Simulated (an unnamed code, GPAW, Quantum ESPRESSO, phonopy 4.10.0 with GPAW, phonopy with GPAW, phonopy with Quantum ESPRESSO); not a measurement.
# BeSi3 (Pm-3m): converging finite-displacement phonons, part 3 of 3

Aim: how the phonons of BeSi3 (Pm-3m) from displaced cells move with one setting.

Quantum ESPRESSO 7.5; DFT LDA, plane waves, GBRV ultrasoft pseudopotentials (first level; the others are named where they enter).

So far, highest optical zone-centre mode (no LO-TO term) (cm⁻¹): step 5 (force constants by phonopy, Quantum ESPRESSO LDA (own cell)) 348; step 7 (from forces to phonons, cutoff 800 eV, LDA, phonopy 4.10.0 with GPAW) 351; step 10 (force constants by phonopy, cutoff 200 eV, LDA, phonopy 4.10.0 with GPAW) 351; step 13 (force constants by phonopy, cutoff 300 eV, LDA, phonopy 4.10.0 with GPAW) 352; step 16 (from forces to phonons, cutoff 400 eV, LDA, phonopy 4.10.0 with GPAW) 352.

The structure was built from a prototype and need not be the compound's stable phase.

## Step 18: Forces on displaced atoms, cutoff 550 eV

Level of this step: DFT LDA, scalar-relativistic, plane waves, GPAW PAW setups (GPAW).

forces.py

```python
import os
import numpy as np
from ase.io import read, write
from gpaw import GPAW, PW, FermiDirac
from glob import glob
from ase.parallel import parprint, world

def calculator(label):
    return GPAW(mode=PW(550), xc='LDA', kpts={'size': (12, 12, 12), 'gamma': True}, occupations=FermiDirac(0.1),
                convergence={'forces': 1e-4, 'density': 1e-7}, maxiter=200, txt=label + '.txt')

forces = []
for name in sorted(glob('POSCAR-*')):
    atoms = read(name, format='vasp')
    atoms.calc = calculator(name.replace('POSCAR', 'disp'))
    forces.append(atoms.get_forces())
    parprint(name, 'energy', round(atoms.get_potential_energy(), 6), 'eV  largest force', round(float(abs(forces[-1]).max()), 5), 'eV/A', flush=True)
if world.rank == 0:
    np.save('forces.npy', np.array(forces))
```

POSCAR

```
Be Si
 1.0000000000000000
     3.6646320999999995    0.0000000000000000    0.0000000000000000
     0.0000000000000000    3.6646320999999995    0.0000000000000000
     0.0000000000000000    0.0000000000000000    3.6646320999999995
 Be  Si 
   1   3
Direct
  0.0000000000000000  0.0000000000000000  0.0000000000000000
  0.0000000000000000  0.5000000000000000  0.5000000000000000
  0.5000000000000000  0.0000000000000000  0.5000000000000000
  0.5000000000000000  0.5000000000000000  0.0000000000000000
```

displace.py

```python
import phonopy
from phonopy.interface.calculator import read_crystal_structure, write_supercells_with_displacements

cell, info = read_crystal_structure('POSCAR', interface_mode='vasp')
ph = phonopy.Phonopy(cell, supercell_matrix=[1, 1, 1], primitive_matrix='P')
ph.generate_displacements(distance=0.02)
write_supercells_with_displacements('vasp', ph.supercell, ph.supercells_with_displacements)
ph.save('phonopy_disp.yaml')
print(len(ph.supercells_with_displacements), 'displaced supercells of', len(ph.supercell), 'atoms')
```

Command:

```sh
$ python displace.py
$ mpirun -n 4 gpaw python forces.py
```

The program printed:

```text
POSCAR-001 energy -20.246454 eV  largest force 0.0468 eV/A
POSCAR-002 energy -20.245848 eV  largest force 0.06838 eV/A
```

The largest force components lie between 0.047 and 0.068 eV/Å.

## Step 19: Force constants by phonopy, cutoff 550 eV

phonons.py

```python
import numpy as np
import phonopy

ph = phonopy.load('phonopy_disp.yaml', produce_fc=False, is_nac=False)
f = np.load('forces.npy')
ph.forces = f - f.mean(axis=1, keepdims=True)
ph.produce_force_constants()
ph.symmetrize_force_constants()
ph.run_qpoints([[0, 0, 0]])
print('THz', np.round(ph.qpoints.frequencies[0], 3))
ph.set_irreps([0, 0, 0], degeneracy_tolerance=0.05)
ph.show_irreps()
```

Command:

```sh
$ python phonons.py
```

The program printed:

```text
THz [-3.103 -3.103 -3.103 -1.631 -1.631 -1.631 -0.    -0.     0.    10.536
 10.536 10.536]

-------------------------------
  Irreducible representations
-------------------------------
q-point: [0. 0. 0.]
Point group: m-3m
Point group at q-point: m-3m

Original rotation matrices:

     1         2         3         4         5         6
 --------  --------  --------  --------  --------  --------
  1  0  0  -1  0  0   0 -1  0   0  1  0  -1  0  0   1  0  0
  0  1  0   0 -1  0   1  0  0  -1  0  0   0 -1  0   0  1  0
  0  0  1   0  0 -1   0  0  1   0  0 -1   0  0  1   0  0 -1

     7         8         9        10        11        12
 --------  --------  --------  --------  --------  --------
[...]
13        14        15        16        17        18
 --------  --------  --------  --------  --------  --------
[...]
37        38        39        40        41        42
[...]
43        44        45        46        47        48
[...]
Transformation matrix:

 1.000  0.000  0.000
 0.000  1.000  0.000
 0.000  0.000  1.000
[...]
C4^2       sgh       C2        sgd       C3        S6
[...]
C2        sgd       C3        S6        C4        S4
[...]
C3        S6        C2        sgd       C3        S6
[...]
C4        S4        C3        S6        C4        S4
[...]
C3        S6        C2        sgd       C3        S6
 --------  --------  --------  --------  --------  --------
[...]
C2        sgd       C3        S6        C4        S4
 --------  --------  --------  --------  --------  --------
[...]
0  0 -1   0  0  1   0  0 -1   0  0  1   0  0 -1   0  0  1
  0 -1  0   0  1  0  -1  0  0   1  0  0   0  1  0   0 -1  0

Character table:

  1 (  -3.103): T1u
    ( 3,   0.0) ( 3, 180.0) ( 1,   0.0) ( 1, 180.0) ( 1, 180.0) ( 1,   0.0)
    ( 1,   0.0) ( 1, 180.0) ( 1, 180.0) ( 1,   0.0) ( 1, 180.0) ( 1,   0.0)
    ( 1, 180.0) ( 1,   0.0) ( 1, 180.0) ( 1,   0.0) ( 0,   0.0) ( 0,   0.0)
[...]
4 (  -1.631): T2u
[...]
7 (  -0.000): T1u
[...]
10 (  10.536): T1u
[...]
( 0,   0.0) ( 0,   0.0) ( 1, 180.0) ( 1,   0.0) ( 0,   0.0) ( 0,   0.0)
    ( 1, 180.0) ( 1,   0.0) ( 0,   0.0) ( 0,   0.0) ( 1,   0.0) ( 1, 180.0)
```

The highest optical mode goes from 348 cm⁻¹ in the first run to 351 cm⁻¹ in the same cell.

## Step 20: Side by side: Quantum ESPRESSO LDA GBRV ultrasoft 45 (own cell) and GPAW LDA 550

Worked out from the results:

| Property | Result |
| --- | --- |
| root-mean-square difference | 2.85 cm⁻¹ |
| largest difference | 3.61 cm⁻¹ |

Optical modes, paired by symmetry label. Frequencies side by side, by row:

```csv
q (reciprocal lattice),mode,Quantum ESPRESSO LDA GBRV ultrasoft 45 (own cell) (cm⁻¹),GPAW LDA 550 (cm⁻¹)
0 0 0,1,-106.8,-103.5
0 0 0,2,-106.8,-103.5
0 0 0,3,-106.8,-103.5
0 0 0,4,-55.14,-54.42
0 0 0,5,-55.14,-54.42
0 0 0,6,-55.14,-54.42
0 0 0,10,347.9,351.5
0 0 0,11,347.9,351.5
0 0 0,12,347.9,351.5
```

The largest difference on the solved modes is 3.6 cm⁻¹, 1.0 % of the first level's highest frequency, on a mode that goes from 348 to 351 cm⁻¹.

## Step 21: All levels side by side

Results are set side by side.

Optical modes at the zone centre, no LO-TO term. Levels:

| level | volume (Å³/atom) | highest (cm⁻¹) | median (cm⁻¹) | lowest optical (cm⁻¹) | imaginary modes |
| --- | --- | --- | --- | --- | --- |
| Quantum ESPRESSO LDA GBRV ultrasoft 45 (own cell) | 12.3 | 347.9 | -55.1 | -106.8 | 6 |
| GPAW LDA 800 | 12.3 | 351.4 | -54.4 | -103.5 | 6 |
| GPAW LDA 200 | 12.3 | 350.7 | -55 | -109.7 | 6 |
| GPAW LDA 300 | 12.3 | 351.7 | -54.1 | -102.9 | 6 |
| GPAW LDA 400 | 12.3 | 351.5 | -54.3 | -103.2 | 6 |
| GPAW LDA 550 | 12.3 | 351.5 | -54.4 | -103.5 | 6 |

The highest mode spans 347.9 to 351.7 cm⁻¹ over the rows.

## Step 22: Outcome

* space group after relaxation: Pm-3m
* highest and lowest optical mode, Quantum ESPRESSO LDA GBRV ultrasoft 45 (own cell): 348 and -107 cm⁻¹
* highest and lowest optical mode, GPAW LDA 800: 351 and -104 cm⁻¹
* highest and lowest optical mode, GPAW LDA 200: 351 and -110 cm⁻¹
* highest and lowest optical mode, GPAW LDA 300: 352 and -103 cm⁻¹
* highest and lowest optical mode, GPAW LDA 400: 352 and -103 cm⁻¹
* highest and lowest optical mode, GPAW LDA 550: 352 and -104 cm⁻¹
* highest optical zone-centre mode (no LO-TO term) (first level): 347.9 cm⁻¹

Beside GPAW LDA 800, GPAW LDA 300, GPAW LDA 400 and GPAW LDA 550 hold all modes within the tolerance of 3 cm⁻¹, while GPAW LDA 200 moves one by 6.2 cm⁻¹. Against the plane-wave reference GPAW LDA 800 misses by 0.81 % of its highest frequency (root mean square), an offset that the series doesn't resolve (program, basis, potentials). With Quantum ESPRESSO LDA the optical modes of BeSi3 at the zone centre run from 107i to 348 cm⁻¹, so the structure is a saddle point at this level. Every level has imaginary modes at the zone centre, so this structure is a saddle point. All members share one cell. These are harmonic frequencies at zero temperature: anharmonic shifts and linewidths and thermal expansion are left out. In a metal the frequencies hang on the k mesh and the smearing, most of all near Kohn anomalies. The unnamed code's run uses PAW files made for PBE under another functional. The structure is a hypothetical one, built on a prototype. The electrons are smeared by 0.1 eV in the forces, which acts like an electron temperature; in a metal or semimetal, modes can move by several per cent with it and with the k mesh.

[Host names and launcher messages were left out of these logs when they were recorded.]

[Logs are printed without paths, hosts, clocks, repeated set-up lines and the standing remarks that a program may print on its own settings, such as how far it seeks lower states.]

[Hosts, paths, dates, database ids (printed as entryN), source tags and the programs' standing remarks are cut or masked in the printed files.]
